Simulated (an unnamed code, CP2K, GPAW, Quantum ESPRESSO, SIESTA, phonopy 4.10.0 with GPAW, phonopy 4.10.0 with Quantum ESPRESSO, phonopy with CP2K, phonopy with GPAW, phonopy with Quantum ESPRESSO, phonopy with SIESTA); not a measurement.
## MgTlBr3 (Pm-3m): zone-centre modes from displaced atoms

Aim: the zone-centre modes of MgTlBr3 (Pm-3m) from the forces on displaced atoms, in more than one program.

Method: DFT LDA, plane waves, GBRV ultrasoft pseudopotentials (first level), in Quantum ESPRESSO 7.5.

Most raw output is cut from this account.

The structure was built from a prototype and need not be the compound's stable phase.

**1. The starting structure**

Symmetry: Pm-3m, No. 221, cubic system. The conventional cell has a = 5.253 Å, b = 5.253 Å, c = 5.253 Å, α = 90.00°, β = 90.00°, γ = 90.00°. Nearest to Tl lie 12 Br at 3.71 Å. Nearest to Mg lie 6 Br at 2.63 Å. Br has 2 Mg at 2.63 Å nearest. Farther neighbours and most contacts between anions are not listed.

**2. A probe with smearing**

A cheap run with smearing and empty bands tells whether the crystal has a gap, which sets the smearing width and the k meshes later on.

This step: DFT LDA, scalar-relativistic, plane waves, PAW; PAW set soft_1 (unnamed code).

Contents of input.yaml:

```yaml
crystal:
  lattice:
    - [5.2528, 0.0, 0.0]
    - [0.0, 5.2528, 0.0]
    - [0.0, 0.0, 5.2528]
  atoms:
    - { symbol: Tl, position: [0.0, 0.0, 0.0] }
    - { symbol: Mg, position: [0.5, 0.5, 0.5] }
    - { symbol: Br, position: [0.5, 0.5, 0.0] }
    - { symbol: Br, position: [0.5, 0.0, 0.5] }
    - { symbol: Br, position: [0.0, 0.5, 0.5] }
kpoints:
  mp_grid: { grid: [4, 4, 4] }
hamiltonian:
  xc: lda
  pseudopotentials: { kind: paw, paw: { folder: soft_1 }, xc_functional: pbe }
scf:
  occupations: { method: gaussian, width: 0.1 }
output:
  forces: true
  stress: true
  eigenvalues: true
```

Command:

```
dft run input.yaml --threads 4 --pin off --max-ram 9216MiB --backend cpu --events-out ev --progress --plain --runs-dir out
```

Run time: 0.69 s. Hardware: 4 threads of Arm Neoverse V2, shared host; peak memory 0.39 GiB; 2.1 s of CPU time.

Worked out from the results:

- pressure: -1.928 GPa
- gap on the k-mesh: 2.655 eV
- volume per atom: 28.99 Å³

A gap of 2.7 eV opens on this mesh, so the crystal is taken as an insulator; the start stands at -1.9 GPa.

**3. Relaxing the cell, Quantum ESPRESSO LDA**

A level has its own equilibrium cell, which is sought here; levels that aren't relaxed below take the first one's cell. Plane waves with GBRV ultrasoft potentials: the basis doesn't move with the atoms and converges with the cutoff.

This step: DFT LDA, plane waves, GBRV ultrasoft pseudopotentials (Quantum ESPRESSO 7.5).

Contents of relax.py:

```python
import os
import numpy as np
from ase.io import read, write
from ase.calculators.espresso import Espresso, EspressoProfile
from ase.constraints import FixSymmetry
from ase.optimize import BFGS
from ase.filters import FrechetCellFilter

def calculator(label):
    return Espresso(profile=EspressoProfile(command='mpirun -n 4 pw.x -nk 4', pseudo_dir=os.path.abspath('pseudo')), directory=label,
                    pseudopotentials={'Tl': 'Tl.upf', 'Mg': 'Mg.upf', 'Br': 'Br.upf'}, kpts=(4, 4, 4),
                    input_data=dict(ecutwfc=61.0, ecutrho=366.0, occupations='smearing', smearing='gaussian', degauss=0.002, conv_thr=1e-10,
                                    mixing_beta=0.7, electron_maxstep=200, tprnfor=True, tstress=True))

atoms = read('POSCAR')
atoms.set_constraint(FixSymmetry(atoms, symprec=1e-3))
atoms.calc = calculator('relax')
opt = BFGS(FrechetCellFilter(atoms), trajectory='relax.traj')
if not opt.run(fmax=0.002, steps=80):
    raise RuntimeError('relaxation not converged')
print('cell', atoms.cell.cellpar().round(4), 'volume per atom', round(atoms.get_volume() / len(atoms), 4))
```

Contents of POSCAR:

```
Tl Mg Br
 1.0000000000000000
     5.2527999999999997    0.0000000000000000    0.0000000000000000
     0.0000000000000000    5.2527999999999997    0.0000000000000000
     0.0000000000000000    0.0000000000000000    5.2527999999999997
 Tl  Mg  Br 
   1   1   3
Direct
  0.0000000000000000  0.0000000000000000  0.0000000000000000
  0.4999999999999999  0.4999999999999999  0.4999999999999999
  0.4999999999999999  0.4999999999999999  0.0000000000000000
  0.4999999999999999  0.0000000000000000  0.4999999999999999
  0.0000000000000000  0.4999999999999999  0.4999999999999999
```

Command:

```
python relax.py
```

Step by step:

| step | energy less that of the first step (eV) | volume (Å³) |
| --- | --- | --- |
| 1 | 0.0000 | 144.93 |
| 2 | -0.0054 | 144.48 |
| 3 | -0.0553 | 135.24 |
| 4 | -0.0560 | 135.85 |
| 5 | -0.0559 | 135.80 |

| conventional cell, symmetrised | before | after | change |
| --- | --- | --- | --- |
| a (Å) | 5.253 | 5.140 | -2.1 % |
| b (Å) | 5.253 | 5.140 | -2.1 % |
| c (Å) | 5.253 | 5.140 | -2.1 % |
| volume (Å³/atom) | 28.99 | 27.16 | -6.3 % |

The relaxed structure:

```xyz
5
Lattice="5.1401 0.0000 0.0000 0.0000 5.1401 0.0000 0.0000 0.0000 5.1401" Properties=species:S:1:pos:R:3 pbc="T T T"
Tl    0.0000    0.0000    0.0000
Mg    2.5700    2.5700    2.5700
Br    2.5700    2.5700    0.0000
Br    2.5700    0.0000    2.5700
Br    0.0000    2.5700    2.5700
```

Worked out from the results:

* volume per atom: 27.16 Å³

The cutoff is raised for this step, since the stress converges more slowly than the forces and a low one would shrink the cell.

**4. Displaced cells, Quantum ESPRESSO LDA (own cell)**

At the zone centre all cells move alike, so single atoms of the unit cell are moved, by 0.02 Å along the few directions that symmetry leaves unlike.

Contents of forces.py:

```python
import os
import numpy as np
from ase.io import read, write
from ase.calculators.espresso import Espresso, EspressoProfile
from glob import glob

def calculator(label):
    return Espresso(profile=EspressoProfile(command='mpirun -n 4 pw.x -nk 4', pseudo_dir=os.path.abspath('pseudo')), directory=label,
                    pseudopotentials={'Tl': 'Tl.upf', 'Mg': 'Mg.upf', 'Br': 'Br.upf'}, kpts=(4, 4, 4),
                    input_data=dict(ecutwfc=45.0, ecutrho=270.0, occupations='smearing', smearing='gaussian', degauss=0.002, conv_thr=1e-10,
                                    mixing_beta=0.7, electron_maxstep=200, tprnfor=True, tstress=False))

forces = []
for name in sorted(glob('POSCAR-*')):
    atoms = read(name, format='vasp')
    atoms.calc = calculator(name.replace('POSCAR', 'disp'))
    forces.append(atoms.get_forces())
    print(name, 'energy', round(atoms.get_potential_energy(), 6), 'eV  largest force', round(float(abs(forces[-1]).max()), 5), 'eV/A', flush=True)
np.save('forces.npy', np.array(forces))
```

Contents of POSCAR:

```
Tl Mg Br
 1.0000000000000000
     5.1400722999999973    0.0000000000000000    0.0000000000000000
     0.0000000000000000    5.1400722999999973    0.0000000000000000
     0.0000000000000000    0.0000000000000000    5.1400722999999973
 Tl  Mg  Br 
   1   1   3
Direct
  0.0000000000000000  0.0000000000000000  0.0000000000000000
  0.5000000000000000  0.5000000000000000  0.5000000000000000
  0.5000000000000000  0.5000000000000000  0.0000000000000000
  0.5000000000000000  0.0000000000000000  0.5000000000000000
  0.0000000000000000  0.5000000000000000  0.5000000000000000
```

Contents of displace.py:

```python
import phonopy
from phonopy.interface.calculator import read_crystal_structure, write_supercells_with_displacements

cell, info = read_crystal_structure('POSCAR', interface_mode='vasp')
ph = phonopy.Phonopy(cell, supercell_matrix=[1, 1, 1], primitive_matrix='P')
ph.generate_displacements(distance=0.02)
write_supercells_with_displacements('vasp', ph.supercell, ph.supercells_with_displacements)
ph.save('phonopy_disp.yaml')
print(len(ph.supercells_with_displacements), 'displaced supercells of', len(ph.supercell), 'atoms')
```

Command:

```
python displace.py
python forces.py
```

The largest force components lie between 0.0047 and 0.11 eV/Å; forces this small want a tight SCF. The forces are taken at 45 Ry, well under the cutoff of the relaxation, so they carry a larger basis error.

**5. Force constants by phonopy, Quantum ESPRESSO LDA (own cell)**

Forces over shifts give the constants, symmetry fills in the rest, and the drift of the forces is removed so that the acoustic modes vanish at Γ.

Contents of phonons.py:

```python
import numpy as np
import phonopy

ph = phonopy.load('phonopy_disp.yaml', produce_fc=False, is_nac=False)
f = np.load('forces.npy')
ph.forces = f - f.mean(axis=1, keepdims=True)
ph.produce_force_constants()
ph.symmetrize_force_constants()
ph.run_qpoints([[0, 0, 0]])
print('THz', np.round(ph.qpoints.frequencies[0], 3))
ph.set_irreps([0, 0, 0], degeneracy_tolerance=0.05)
ph.show_irreps()
```

Command:

```
python phonons.py
```

Worked out from the results:

```
highest optical zone-centre mode (no LO-TO term) : 257 cm⁻¹
lowest optical zone-centre mode                  : -26.45 cm⁻¹
```

No LO-TO term; unit eigenvectors of the mass-weighted matrix. Modes at Γ, with each element's share of the kinetic energy (negative means imaginary):

| mode | frequency (cm⁻¹) | symmetry | Tl % | Mg % | Br % |
| --- | --- | --- | --- | --- | --- |
| 1 | -26.4 | T1u | 55 | 1 | 43 |
| 2 | -26.4 | T1u | 55 | 1 | 43 |
| 3 | -26.4 | T1u | 55 | 1 | 43 |
| 4 | 0.0 | T1u | 44 | 5 | 51 |
| 5 | 0.0 | T1u | 44 | 5 | 51 |
| 6 | 0.0 | T1u | 44 | 5 | 51 |
| 7 | 43.2 | T2u | 0 | 0 | 100 |
| 8 | 43.2 | T2u | 0 | 0 | 100 |
| 9 | 43.2 | T2u | 0 | 0 | 100 |
| 10 | 77.6 | T1u | 1 | 29 | 69 |
| 11 | 77.6 | T1u | 1 | 29 | 69 |
| 12 | 77.6 | T1u | 1 | 29 | 69 |
| 13 | 257.0 | T1u | 0 | 64 | 36 |
| 14 | 257.0 | T1u | 0 | 64 | 36 |
| 15 | 257.0 | T1u | 0 | 64 | 36 |

Displacements in mode 3 (-26.4 cm⁻¹), the largest set to 1:
```
Tl1  1.00 -0.38  0.33
Mg2 -0.46  0.18 -0.15
Br3 -0.91  0.35 -0.19
Br4 -0.91  0.23 -0.30
Br5 -0.59  0.35 -0.30
```

Displacements in mode 10 (77.6 cm⁻¹), the largest set to 1:
```
Tl1  0.00  0.04 -0.07
Mg2 -0.03 -0.55  1.00
Br3  0.01  0.21  0.65
Br4  0.01 -0.35 -0.39
Br5 -0.02  0.21 -0.39
```

The lowest optical mode at Γ is imaginary, 26i cm⁻¹.

**6. The level's own cell, GPAW LDA**

A level has its own equilibrium cell, which is sought here; levels that aren't relaxed below take the first one's cell. Plane waves don't move with the atoms and converge with the cutoff; the PAW setups add fixed atomic parts.

This step: DFT LDA, scalar-relativistic, plane waves, GPAW PAW setups (GPAW 26.7.0).

Contents of relax.py:

```python
import os
import numpy as np
from ase.io import read, write
from gpaw import GPAW, PW, FermiDirac
from ase.constraints import FixSymmetry
from ase.optimize import BFGS
from ase.filters import FrechetCellFilter

def calculator(label):
    return GPAW(mode=PW(850), xc='LDA', kpts={'size': (4, 4, 4), 'gamma': True}, occupations=FermiDirac(0.01),
                convergence={'forces': 1e-4, 'density': 1e-7}, maxiter=200, txt=label + '.txt')

atoms = read('POSCAR')
atoms.set_constraint(FixSymmetry(atoms, symprec=1e-3))
atoms.calc = calculator('relax')
opt = BFGS(FrechetCellFilter(atoms), trajectory='relax.traj')
if not opt.run(fmax=0.002, steps=80):
    raise RuntimeError('relaxation not converged')
print('cell', atoms.cell.cellpar().round(4), 'volume per atom', round(atoms.get_volume() / len(atoms), 4))
```

POSCAR is that of step 4.

Command:

```
mpirun -n 4 gpaw python relax.py
```

Little changed from the start: no atom moved by 0.005 Å and no cell edge by 0.1 %.

Numbers from this step:

```yaml
volume_per_atom: 27.24 Å³
```

Its volume is 0.3 % above that of the first level. The cutoff is raised for this step, since the stress converges more slowly than the forces and a low one would shrink the cell.

**7. Displaced cells, GPAW LDA (own cell)**

Contents of forces.py:

```python
import os
import numpy as np
from ase.io import read, write
from gpaw import GPAW, PW, FermiDirac
from glob import glob
from ase.parallel import parprint, world

def calculator(label):
    return GPAW(mode=PW(650), xc='LDA', kpts={'size': (4, 4, 4), 'gamma': True}, occupations=FermiDirac(0.01),
                convergence={'forces': 1e-4, 'density': 1e-7}, maxiter=200, txt=label + '.txt')

forces = []
for name in sorted(glob('POSCAR-*')):
    atoms = read(name, format='vasp')
    atoms.calc = calculator(name.replace('POSCAR', 'disp'))
    forces.append(atoms.get_forces())
    parprint(name, 'energy', round(atoms.get_potential_energy(), 6), 'eV  largest force', round(float(abs(forces[-1]).max()), 5), 'eV/A', flush=True)
if world.rank == 0:
    np.save('forces.npy', np.array(forces))
```

Contents of POSCAR:

```
Tl Mg Br
 1.0000000000000000
     5.1450023999999992    0.0000000000000000    0.0000000000000000
     0.0000000000000000    5.1450023999999992    0.0000000000000000
     0.0000000000000000    0.0000000000000000    5.1450023999999992
 Tl  Mg  Br 
   1   1   3
Direct
  0.0000000000000000  0.0000000000000000  0.0000000000000000
  0.5000000000000000  0.5000000000000000  0.5000000000000000
  0.5000000000000000  0.5000000000000000  0.0000000000000000
  0.5000000000000000  0.0000000000000000  0.5000000000000000
  0.0000000000000000  0.5000000000000000  0.5000000000000000
```

displace.py is that of step 4.

Command:

```
python displace.py
mpirun -n 4 gpaw python forces.py
```

Hardware: 4 MPI ranks.

Numbers from this step:

* net force left over, by displaced cell: 1.00e-5, 2.00e-5, 1.00e-5 eV/Å

The largest force components lie between 0.0053 and 0.10 eV/Å. The forces are taken at 650 eV, well under the cutoff of the relaxation, so they carry a larger basis error.

**8. Force constants by phonopy, GPAW LDA (own cell)**

phonons.py is that of step 5.

Command:

```
python phonons.py
```

Numbers from this step:

| Quantity | Value |
| --- | --- |
| highest optical zone-centre mode (no LO-TO term) | 254.8 cm⁻¹ |
| lowest optical zone-centre mode | -28.08 cm⁻¹ |

No LO-TO term; unit eigenvectors of the mass-weighted matrix. Modes at Γ, with each element's share of the kinetic energy (negative means imaginary):

```csv
mode,frequency (cm⁻¹),symmetry,Tl %,Mg %,Br %
1,-28.1,T1u,55,1,44
2,-28.1,T1u,55,1,44
3,-28.1,T1u,55,1,44
4,0.0,T1u,44,5,51
5,0.0,T1u,44,5,51
6,0.0,T1u,44,5,51
7,42.6,T2u,0,0,100
8,42.6,T2u,0,0,100
9,42.6,T2u,0,0,100
10,77.5,T1u,1,30,69
11,77.5,T1u,1,30,69
12,77.5,T1u,1,30,69
13,254.8,T1u,0,64,36
14,254.8,T1u,0,64,36
15,254.8,T1u,0,64,36
```

The highest optical mode goes from 257.0 cm⁻¹ in the first level to 254.8 cm⁻¹, in a cell 0.3 % larger, which alone would push it that way.

**9. The two compared: Quantum ESPRESSO LDA GBRV ultrasoft 45 (own cell) and GPAW LDA 650 (own cell)**

Modes are matched by rank at each shared wavevector, so modes of unlike symmetry can be paired where their order differs.

Worked out from the results:

```
root-mean-square difference : 1.41 cm⁻¹
largest difference          : 2.21 cm⁻¹
```

Mode numbers are those of the first run; the acoustic modes at Γ are left out. Frequencies side by side, by row:

```
q (reciprocal lattice)  mode  Quantum ESPRESSO LDA GBRV ultrasoft 45 (own cell) (cm⁻¹)  GPAW LDA 650 (own cell) (cm⁻¹)
                 0 0 0     1                                                    -26.45                          -28.08
                 0 0 0     2                                                    -26.45                          -28.08
                 0 0 0     3                                                    -26.45                          -28.08
                 0 0 0     7                                                     43.22                           42.58
                 0 0 0     8                                                     43.22                           42.58
                 0 0 0     9                                                     43.22                           42.58
                 0 0 0    10                                                     77.64                            77.5
                 0 0 0    11                                                     77.64                            77.5
                 0 0 0    12                                                     77.64                            77.5
                 0 0 0    13                                                       257                           254.8
                 0 0 0    14                                                       257                           254.8
                 0 0 0    15                                                       257                           254.8
```

The largest difference on the solved modes is 2.2 cm⁻¹, 0.86 % of the first level's highest frequency.

**10. The level's own cell, SIESTA LDA TZP**

A level has its own equilibrium cell, which is sought here; levels that aren't relaxed below take the first one's cell. Strictly confined atomic orbitals (TZP) keep the basis small; forces then carry an error of the basis and a ripple from the real-space grid.

This step: DFT LDA, numerical atomic orbitals (TZP), PseudoDojo norm-conserving pseudopotentials converted to PSML (SIESTA 5.4.2).

Contents of relax.py:

```python
import os
import numpy as np
from ase.io import read, write
from ase.units import Rydberg
from ase.calculators.siesta import Siesta
from ase.calculators.siesta.parameters import Species
from ase.constraints import FixSymmetry
from ase.optimize import BFGS
from ase.filters import FrechetCellFilter

def calculator(label):
    return Siesta(label='siesta', directory=label, command='mpirun -n 4 siesta < PREFIX.fdf > PREFIX.out', xc='PW92', basis_set='TZP',
                  energy_shift=0.01 * Rydberg, mesh_cutoff=800 * Rydberg, spin='non-polarized', pseudo_path=os.path.abspath('pseudo'), symlink_pseudos=True,
                  species=[Species(symbol=e, basis_set='TZP', pseudopotential=e + '.psml') for e in ['Tl', 'Mg', 'Br']],
                  fdf_arguments={'kgrid.MonkhorstPack': ['4 0 0 0.0', '0 4 0 0.0', '0 0 4 0.0'], 'SCF.DM.Tolerance': 1e-6, 'MaxSCFIterations': 200, 'SCF.MustConverge': True,
                                 'ElectronicTemperature': '0.01 eV', 'SCF.Mixer.Weight': 0.2, 'SCF.Mixer.History': 8, 'Diag.ParallelOverK': True,
                                 'Grid.CellSampling': ['0.5 0.5 0.0', '0.5 0.0 0.5', '0.0 0.5 0.5']})

atoms = read('POSCAR')
atoms.set_constraint(FixSymmetry(atoms, symprec=1e-3))
atoms.calc = calculator('relax')
opt = BFGS(FrechetCellFilter(atoms), trajectory='relax.traj')
if not opt.run(fmax=0.002, steps=80):
    raise RuntimeError('relaxation not converged')
print('cell', atoms.cell.cellpar().round(4), 'volume per atom', round(atoms.get_volume() / len(atoms), 4))
```

Contents of POSCAR:

```
Tl Mg Br
 1.0000000000000000
     5.1400722999999973    0.0000000000000000    0.0000000000000000
     0.0000000000000000    5.1400722999999973    0.0000000000000000
     0.0000000000000000    0.0000000000000000    5.1400722999999973
 Tl  Mg  Br 
   1   1   3
Direct
  0.0000000000000000  0.0000000000000000  0.0000000000000000
  0.5000000000000000  0.5000000000000000  0.5000000000000000
  0.5000000000000000  0.5000000000000000  0.0000000000000000
  0.5000000000000000  0.0000000000000000  0.5000000000000000
  0.0000000000000000  0.5000000000000000  0.5000000000000000
```

Command:

```
python relax.py
```

Hardware: 4 MPI ranks.

Step by step:

| step | energy less that of the first step (eV) | volume (Å³) |
| --- | --- | --- |
| 1 | 0.0000 | 135.80 |
| 2 | -0.0003 | 135.70 |
| 3 | -0.0026 | 134.17 |

```
conventional cell, symmetrised  before  after  change
                         a (Å)   5.140  5.119  -0.4 %
                         b (Å)   5.140  5.119  -0.4 %
                         c (Å)   5.140  5.119  -0.4 %
              volume (Å³/atom)   27.16  26.83  -1.2 %
```

Final coordinates:

```xyz
5
Lattice="5.1193 0.0000 0.0000 0.0000 5.1193 0.0000 0.0000 0.0000 5.1193" Properties=species:S:1:pos:R:3 pbc="T T T"
Tl    0.0000    0.0000    0.0000
Mg    2.5597    2.5597    2.5597
Br    2.5597    2.5597    0.0000
Br    2.5597    0.0000    2.5597
Br    0.0000    2.5597    2.5597
```

Worked out from the results:

| Quantity | Value |
| --- | --- |
| volume per atom | 26.83 Å³ |

Its volume is 1.2 % below that of the first level.

(Continued in part 2 of 2.)

[Host names and launcher messages were left out of these logs when they were recorded.]

[Logs are printed without paths, hosts, clocks, repeated set-up lines and the standing remarks that a program may print on its own settings, such as how far it seeks lower states.]

[Hosts, paths, dates, database ids (printed as entryN), source tags and the programs' standing remarks are cut or masked in the printed files.]
